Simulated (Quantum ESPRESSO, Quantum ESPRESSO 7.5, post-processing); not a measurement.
**1T-SnI2, 2 layers, AA stacking: a series in the field along the normal**

Aim: how the results for 1T-SnI2, 2 layers, AA stacking change with the field along the normal.

Main program and level: Quantum ESPRESSO 7.5; plane-wave DFT, PBE, GBRV ultrasoft pseudopotentials (geometry by pw.x at PBE-D3(BJ), GBRV ultrasoft).

Report form: the programs' logs are mostly left out.

**1. The structure**

The cell holds 6 atoms: 4 I and 2 Sn. Its edges and angles: a = 4.590 Å, b = 4.590 Å, c = 23.778 Å, α = 90.0°, β = 90.0°, γ = 120.0°. It derives from SnI2. Vacuum lies along c.

Set-up: Cell and atoms are relaxed without a field with a D3(BJ) correction and then held. Sawtooth field with dipole correction, 17 Å of vacuum in the starting cell, Fermi-Dirac smearing of 0.002 Ry; bands along a path at each field.

Members -0.05, 0.1, -0.1, 0.2, -0.2, 0.3 and -0.3 took the same steps and show in the table alone.

This sheet is a model structure: its symmetry is held, and its stability is not tested here.

**2. Relaxing cell and ions of the reference**

What the set-up leaves free in this member is relaxed.

The input, ref.relax.in:

```
&control
  prefix = 'ref.relax'
  outdir = './out'
  pseudo_dir = './pseudo'
  nstep = 80
  forc_conv_thr = 0.0004
  calculation = 'vc-relax'
  etot_conv_thr = 1e-06
/
&system
  ibrav = 0
  nat = 6
  ntyp = 2
  ecutwfc = 50
  ecutrho = 250
  vdw_corr = 'grimme-d3'
  dftd3_version = 4
  occupations = 'smearing'
  smearing = 'fd'
  degauss = 0.004
/
&electrons
  conv_thr = 1e-09
  mixing_beta = 0.4
  electron_maxstep = 120
  mixing_mode = 'plain'
/
&ions
/
&cell
  cell_dofree = '2Dxy'
  press_conv_thr = 0.3
/
ATOMIC_SPECIES
  I   126.9045  i_pbe_v1.uspp.F.UPF
  Sn  118.7100  sn_pbe_v1.4.uspp.F.UPF
CELL_PARAMETERS angstrom
  4.59000000000000 0.00000000000000 0.00000000000000
  -2.29500000000000 3.97505660337057 0.00000000000000
  0.00000000000000 0.00000000000000 23.77770876399966
ATOMIC_POSITIONS crystal
  I   0.666666666700 0.333333333300 0.357477673075
  Sn  0.000000000000 0.000000000000 0.395093879071
  I   0.333333333300 0.666666666700 0.432710085068
  I   0.666666666700 0.333333333300 0.567289914932
  Sn  0.000000000000 0.000000000000 0.604906120929
  I   0.333333333300 0.666666666700 0.642522326925
K_POINTS automatic
  6 6 1 0 0 0
```

Launch:

```
$ OMP_NUM_THREADS=1 mpirun -n 4 pw.x -nk 2 -in ref.relax.in > ref.relax.out
```

Elapsed: 18 min, on 4 MPI ranks of Arm Neoverse V2, shared host; peak memory 1.1 GiB.

Relaxation path (22 of 30):

```
step  energy less that of the first step (eV)  largest force (eV/Å)  volume (Å³)
   1                                   0.0000                4.1022       433.84
   2                                  -2.5056                3.0120       453.53
   4                                  -5.8457                0.8865       509.96
   5                                  -6.0700                0.4819       525.45
   7                                  -6.1123                0.2687       532.44
   8                                  -6.1247                0.2260       532.17
   9                                  -6.1455                0.1755       530.50
  11                                  -6.2285                0.2473       519.72
  12                                  -6.2994                0.3839       507.50
  13                                  -6.3915                0.6204       486.71
  15                                  -6.5693                1.0916       437.85
  16                                  -6.6939                0.9591       423.69
  18                                  -6.8437                0.3378       401.91
  19                                  -6.8856                0.2569       400.85
  20                                  -6.9356                0.3761       400.19
  22                                  -7.0133                0.5951       401.86
  23                                  -7.0469                0.5473       402.65
  24                                  -7.0978                0.3669       403.31
  26                                  -7.1340                0.0246       402.32
  27                                  -7.1342                0.0030       401.70
  29                                  -7.1343                0.0012       401.97
  30                                  -7.0815                0.0014       401.97
```

```
cell as run  before  after  change
      a (Å)   4.590  4.418  -3.7 %
      b (Å)   4.590  4.418  -3.7 %
```

The atoms that moved most (Å, along periodic axes as changes of fractional coordinates times the final cell, across vacuum about the mean position):

```
atom     dx     dy      dz  length
  I6  0.000  0.000   2.063   2.063
  I1  0.000  0.000  -2.063   2.063
 Sn2  0.000  0.000  -1.052   1.052
 Sn5  0.000  0.000   1.052   1.052
  I4  0.000  0.000   0.044   0.044
  I3  0.000  0.000  -0.044   0.044
```

Final coordinates:

```cif
data_structure
_symmetry_space_group_name_H-M 'P 1'
_symmetry_Int_Tables_number 1
_cell_length_a 4.4182
_cell_length_b 4.4182
_cell_length_c 23.7777
_cell_angle_alpha 90.000
_cell_angle_beta 90.000
_cell_angle_gamma 120.000
_cell_volume 401.97
loop_
_atom_site_label
_atom_site_type_symbol
_atom_site_fract_x
_atom_site_fract_y
_atom_site_fract_z
_atom_site_occupancy
I1 I 0.66667 0.33333 0.27073 1
Sn2 Sn 0.00000 0.00000 0.35084 1
I3 I 0.33333 0.66667 0.43084 1
I4 I 0.66667 0.33333 0.56916 1
Sn5 Sn 0.00000 0.00000 0.64916 1
I6 I 0.33333 0.66667 0.72927 1
```

 The last row is no step: it is a fresh SCF in the final cell with a new plane-wave basis, +53 meV from the row before, a sign that the cell is biased by the basis (Pulay stress).

This step gave:

```
free energy  : -7910.8026 eV
Fermi energy : 1.266 eV
```

**3. Self-consistent run, 0 V/Å**

The self-consistent run of this member.

Level of this step: plane-wave DFT, PBE, GBRV ultrasoft pseudopotentials (Quantum ESPRESSO 7.5).

The input, m0.scf.in:

```
&control
  prefix = 'm0.scf'
  outdir = './out'
  pseudo_dir = './pseudo'
  calculation = 'scf'
  tprnfor = .true.
  tefield = .true.
  dipfield = .true.
/
&system
  ibrav = 0
  nat = 6
  ntyp = 2
  ecutwfc = 40
  ecutrho = 200
  occupations = 'smearing'
  smearing = 'fd'
  degauss = 0.002
  edir = 3
  emaxpos = 0.97
  eopreg = 0.04
  eamp = 0.0
  nbnd = 34
/
&electrons
  conv_thr = 1e-09
  mixing_beta = 0.4
  electron_maxstep = 120
  mixing_mode = 'plain'
/
ATOMIC_SPECIES
  I   126.9045  i_pbe_v1.uspp.F.UPF
  Sn  118.7100  sn_pbe_v1.4.uspp.F.UPF
CELL_PARAMETERS angstrom
  4.41820882500000 0.00000000000000 0.00000000000000
  -2.20910441200000 3.82628108100000 0.00000000000000
  0.00000000000000 0.00000000000000 23.77770876400000
ATOMIC_POSITIONS crystal
  I   0.666666666700 0.333333333300 0.270734707100
  Sn  0.000000000000 0.000000000000 0.350836921900
  I   0.333333333300 0.666666666700 0.430839888000
  I   0.666666666700 0.333333333300 0.569160112000
  Sn  0.000000000000 0.000000000000 0.649163078100
  I   0.333333333300 0.666666666700 0.729265292900
K_POINTS automatic
  6 6 1 0 0 0
```

Launch:

```
$ OMP_NUM_THREADS=1 mpirun -n 4 pw.x -nk 2 -in m0.scf.in > m0.scf.out
```

Run time: 59 s. Hardware: 4 MPI ranks; peak memory 0.82 GiB; 3.9 min of CPU time.

This step gave:

```
free energy                          : -7909.1058 eV
Fermi energy                         : 1.337 eV
dipole along the normal              : 2.08e-5 e·Å
valence top, on the run's zero       : 0.2095 eV
conduction bottom, on the run's zero : 2.217 eV
gap by band count                    : 2.007 eV
```

**4. Potential by pp.x, 0 V/Å**

plot_num = 11 writes the bare and Hartree potential, from which vacuum levels or, in a crystal, the mean potential are read.

The input, m0.pot.in:

```
&inputpp
  prefix = 'm0.scf'
  outdir = './out'
  filplot = 'm0.pot.dat'
  plot_num = 11
/
```

Launch:

```
$ OMP_NUM_THREADS=1 mpirun -n 4 pp.x -in m0.pot.in > m0.pot.out
```

It took 1.1 s on 4 MPI ranks; peak memory 0.13 GiB; 4.1 s of CPU time.

Numbers from this step:

| Item | Value |
| --- | --- |
| slope of the potential below | -4.30e-5 eV/Å |
| lower vacuum line continued to the bottom atoms, over the valence top | 5.712 eV |
| vacuum level at the lower face over the valence top of the mesh | 5.712 eV |

Electrostatic potential energy of an electron, with the sawtooth; zero at the highest filled level of the SCF mesh. The potential energy, planar mean by z:

z (Å), potential energy, planar mean (eV) and a bar from the least value:
```
      0.0       5.71 ##############################
      0.5       5.71 ##############################
      1.0       5.71 ##############################
      1.5       5.71 ##############################
      2.0       5.71 ##############################
      2.5       5.71 ##############################
      3.0       5.71 ##############################
      3.5       5.70 ##############################
      4.0       5.68 ##############################
      4.5       5.56 ##############################
      5.0       5.03 #############################
      5.5       2.68 ########################
      6.0      -5.01 #########
      6.5      -9.28 
      7.0      -4.30 ##########
      7.5      -0.92 #################
      8.0      -5.49 ########
      8.5      -6.82 #####
      9.0      -2.36 ##############
      9.5      -2.04 ##############
     10.0      -8.26 ##
     10.5      -7.62 ###
     11.0       0.29 ###################
     11.5       4.41 ###########################
     12.0       4.93 ############################
     12.5       3.37 #########################
     13.0      -3.46 ############
     13.5      -9.23 
     14.0      -5.65 #######
     14.5      -0.76 #################
     15.0      -4.61 #########
     15.5      -7.16 ####
     16.0      -3.28 ############
     16.5      -1.14 ################
     17.0      -7.21 ####
     17.5      -8.58 #
     18.0      -1.24 ################
     18.5       4.19 ###########################
     19.0       5.36 #############################
     19.5       5.63 ##############################
     20.0       5.69 ##############################
     20.5       5.71 ##############################
     21.0       5.71 ##############################
     21.5       5.71 ##############################
     22.0       5.71 ##############################
     22.5       5.71 ##############################
     23.0       5.71 ##############################
     23.5       5.71 ##############################
```

**5. Bands along a path, 0 V/Å**

Bands along a path place the edges.

m0.bands.in, as its differences from the input of step 3:

```diff
@@ -1,7 +1,6 @@
 &control
-  prefix = 'm0.scf'
+  prefix = 'm0.bands'
   outdir = './out'
   pseudo_dir = './pseudo'
-  calculation = 'scf'
-  tprnfor = .true.
+  calculation = 'bands'
   tefield = .true.
@@ -25,6 +24,6 @@
 &electrons
-  conv_thr = 1e-09
+  conv_thr = 1e-07
   mixing_beta = 0.4
   electron_maxstep = 120
-  mixing_mode = 'plain'
+  mixing_mode = 'local-TF'
 /
@@ -44,3 +43,7 @@
   I   0.333333333300 0.666666666700 0.729265292900
-K_POINTS automatic
-  6 6 1 0 0 0
+K_POINTS crystal_b
+4
+  0.0000000000 0.0000000000 0.0000000000 10
+  0.5000000000 0.0000000000 0.0000000000 10
+  0.3333333333 0.3333333333 0.0000000000 10
+  0.0000000000 0.0000000000 0.0000000000 1
```

Launch:

```
$ cp -r out/m0.scf.save out/m0.bands.save
$ cp out/m0.scf.xml out/m0.bands.xml
$ OMP_NUM_THREADS=1 mpirun -n 4 pw.x -nk 4 -in m0.bands.in > m0.bands.out
```

Run time: 48 s. Hardware: 4 MPI ranks; peak memory 0.55 GiB; 3.2 min of CPU time.

Numbers from this step:

```
valence top, on the run's zero : 0.2252 eV
gap by band count              : 1.991 eV
```

Band numbers count within the set of bands kept for display. Electronic bands along the path, in eV, zero at the highest filled level of the SCF mesh; v1 is the highest filled band, c1 the lowest empty one:

```
  point     v4     v3     v2     v1    c1    c2    c3    c4
      Γ  -1.07  -1.07  -0.66  -0.04  2.01  2.16  2.82  2.82
halfway  -1.23  -1.09  -0.39  -0.11  2.44  2.77  3.18  3.31
      M  -1.40  -1.23  -0.95  -0.65  2.56  2.77  3.22  3.29
halfway  -1.53  -1.43  -0.49  -0.45  2.93  3.02  3.27  3.30
      K  -1.46  -1.46  -0.56  -0.23  2.96  2.96  3.45  3.45
halfway  -1.45  -1.20  -0.16  -0.14  2.83  2.97  2.98  3.23
      Γ  -1.07  -1.07  -0.66  -0.04  2.01  2.16  2.82  2.82
```

Along this path the valence top lies between K and Γ and the conduction bottom at Γ.

**6. Ground state, 0.05 V/Å**

m1.scf.in, as its differences from the input of step 3:

```diff
@@ -1,3 +1,3 @@
 &control
-  prefix = 'm0.scf'
+  prefix = 'm1.scf'
   outdir = './out'
@@ -21,3 +21,3 @@
   eopreg = 0.04
-  eamp = 0.0
+  eamp = 0.00097235
   nbnd = 34
@@ -29,2 +29,3 @@
   mixing_mode = 'plain'
+  startingpot = 'file'
 /
```

Launch:

```
$ cp -r out/m0.scf.save out/m1.scf.save
$ OMP_NUM_THREADS=1 mpirun -n 4 pw.x -nk 2 -in m1.scf.in > m1.scf.out
```

Wall time 45 s (4 MPI ranks); peak memory 0.66 GiB.

Numbers from this step:

* free energy: -7909.1071 eV
* Fermi energy: 1.342 eV
* dipole along the normal: 0.05455 e·Å
* valence top, on the run's zero: 0.2216 eV
* conduction bottom, on the run's zero: 2.216 eV
* gap by band count: 1.995 eV

**7. Self-consistent run, 0.4 V/Å**

m9.scf.in, as its differences from the input of step 6:

```diff
@@ -1,3 +1,3 @@
 &control
-  prefix = 'm1.scf'
+  prefix = 'm9.scf'
   outdir = './out'
@@ -21,3 +21,3 @@
   eopreg = 0.04
-  eamp = 0.00097235
+  eamp = 0.00777876
   nbnd = 34
```

Launch:

```
$ cp -r out/m0.scf.save out/m9.scf.save
$ OMP_NUM_THREADS=1 mpirun -n 4 pw.x -nk 2 -in m9.scf.in > m9.scf.out
```

Run time: 90 s. Hardware: 4 MPI ranks; peak memory 0.81 GiB.

Numbers from this step:

- free energy: -7909.1931 eV
- Fermi energy: 1.480 eV
- dipole along the normal: 0.4371 e·Å
- valence top, on the run's zero: 0.4372 eV
- conduction bottom, on the run's zero: 2.073 eV
- gap by band count: 1.636 eV

**8. Self-consistent run, -0.4 V/Å**

m10.scf.in, as its differences from the input of step 7:

```diff
@@ -1,3 +1,3 @@
 &control
-  prefix = 'm9.scf'
+  prefix = 'm10.scf'
   outdir = './out'
@@ -21,3 +21,3 @@
   eopreg = 0.04
-  eamp = 0.00777876
+  eamp = -0.00777876
   nbnd = 34
```

Launch:

```
$ cp -r out/m0.scf.save out/m10.scf.save
$ OMP_NUM_THREADS=1 mpirun -n 4 pw.x -nk 2 -in m10.scf.in > m10.scf.out
```

It took 89 s on 4 MPI ranks; peak memory 0.7 GiB; 6 min of CPU time.

Read from the output:

```
Fermi energy                         : 1.383 eV
dipole along the normal              : -0.4370 e·Å
valence top, on the run's zero       : 0.3405 eV
conduction bottom, on the run's zero : 1.976 eV
```

**9. The series side by side**

The series in one table, energies over the lowest:

```
the field along the normal  dipole (e Å)  gap along the path (eV)  lower vacuum line at the bottom atoms, over the zero (eV)  energy (eV)
                  -0.4 V/Å        -0.437                    1.619                                                      5.381       0.0000
                  -0.3 V/Å       -0.3277                     1.74                                                      5.474       0.0382
                  -0.2 V/Å       -0.2184                    1.857                                                      5.567       0.0655
                  -0.1 V/Å       -0.1091                    1.953                                                      5.652       0.0819
                 -0.05 V/Å      -0.05455                    1.981                                                      5.687       0.0860
                     0 V/Å     2.082e-05                    1.991                                                      5.712       0.0874
                  0.05 V/Å       0.05455                    1.981                                                      5.725       0.0860
                   0.1 V/Å        0.1091                    1.953                                                      5.729       0.0819
                   0.2 V/Å        0.2184                    1.857                                                      5.723       0.0655
                   0.3 V/Å        0.3278                     1.74                                                      5.711       0.0382
                   0.4 V/Å        0.4371                    1.619                                                      5.697       0.0000
```

**10. By hand**

4πα/A = 180.95 × 1.0912 e Å²/V / 16.905 Å² = 11.68 Å.

In linear response the energy changes by −(p₀ + p)E/2: at 0.2 V/Å, −(0.0000 + 0.2184) × 0.2/2 = -0.0218 eV; the runs give -0.0218 eV.

**11. Results**

```yaml
4pi_alpha_a_from_the_weak_fields: 11.68 Å
gap_along_the_path_at_minus_0p4_v_a_and_at_0p4_v_a: 1.62, 1.62 eV
lower_vacuum_line_at_the_bottom_atoms_over_the_zero_at_minus_0p4_v_a_and_at_0p4_v_a: 5.38, 5.70 eV
```

The series holds 11 members; 4πα/A from the weak fields: 11.68 Å (PBE, GBRV ultrasoft). The strongest fields leave the weak-field line by 0.2 % of the induced dipole. From -0.4 V/Å to 0.4 V/Å the gap along the path goes from 1.62 to 1.62 eV by way of 1.99 at 0 V/Å. From -0.4 V/Å to 0.4 V/Å the lower vacuum line at the bottom atoms, over the zero goes from 5.38 to 5.70 eV by way of 5.73 at 0.1 V/Å. Ions are held; semilocal gaps are too small; in strong fields empty levels can belong to the vacuum; one stacking.

[Logs are printed without paths, hosts, clocks, repeated set-up lines and the standing remarks that a program may print on its own settings, such as how far it seeks lower states.]

[Hosts, paths, dates, database ids (printed as entryN), source tags and the programs' standing remarks are cut or masked in the printed files.]

[Maps of the electrostatic potential energy from the unnamed code leave out the sawtooth potential of an applied field or a dipole correction, so their vacuum need not be flat; planar profiles and work functions include it.]
